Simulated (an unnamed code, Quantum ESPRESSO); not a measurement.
# 2H-MoSe2, 1 layer: the gap on the mesh at a withheld member of a series

**Set-up.** Quantum ESPRESSO 7.5, PBE, SG15 norm-conserving. Cell and atoms are relaxed under PBE (GBRV files) and held. Screened hybrids with norm-conserving files, screening 0.106 per bohr, fixed occupations, a 9×9×1 mesh with exchange on 3×3×1 q points. Levels count from the potential in the middle of the vacuum. The series steps the share of short-range exact exchange (0.25 is HSE06, 0 is PBE).

| share of short-range exact exchange | gap on the mesh (eV) |
| --- | --- |
| 0 | 1.457 |
| 0.1 | 1.689 |
| 0.2 | 1.934 |
| 0.25 | 2.062 |
| 0.3 | 2.194 |
| 0.4 | 2.476 |

One more run was made and is withheld. What is the gap on the mesh at 0.15?

By hand: The rows at 0.1 and 0.2 give a slope of (1.934 − (1.689))/(0.2 − (0.1)) = 2.45, so a straight line gives 1.811 eV. A parabola through these and the row at 0 gives 1.810 eV.

What the calculation gave: 1.809 eV. The line misses by +0.002 and the parabola by +0.001 eV. Both misses are under 5 % of the step from the nearer row.

**Limits.** Gaps are those of the mesh; no spin-orbit coupling; the q mesh was not tested; the geometry stays that of PBE.

Measured cost of this study's runs, whether or not they are used above (MoSe2, 3 atoms), all on 4 MPI ranks of Arm Neoverse V1, shared host:

| program | run | level | k-mesh | cutoff | runs | wall time |
| --- | --- | --- | --- | --- | --- | --- |
| Quantum ESPRESSO's pw.x | SCF | PBE | 9×9×1 | 60 Ry | 1 | 9.9 s |
| Quantum ESPRESSO's pp.x | post-processing | PBE | – | – | 1 | 0.71 s |
| Quantum ESPRESSO's pw.x | SCF | screened hybrid | 9×9×1 | 60 Ry | 5 | 62 s to 1.8 min each |
| Quantum ESPRESSO's pp.x | post-processing | screened hybrid | – | – | 5 | 0.73 s each |
| Quantum ESPRESSO's pw.x | SCF | HSE06 | 9×9×1 | 60 Ry | 1 | 81 s |
| Quantum ESPRESSO's pp.x | post-processing | HSE06 | – | – | 1 | 0.74 s |

Each time is that of one step. Some steps read the files of earlier runs, which need not all be listed here.
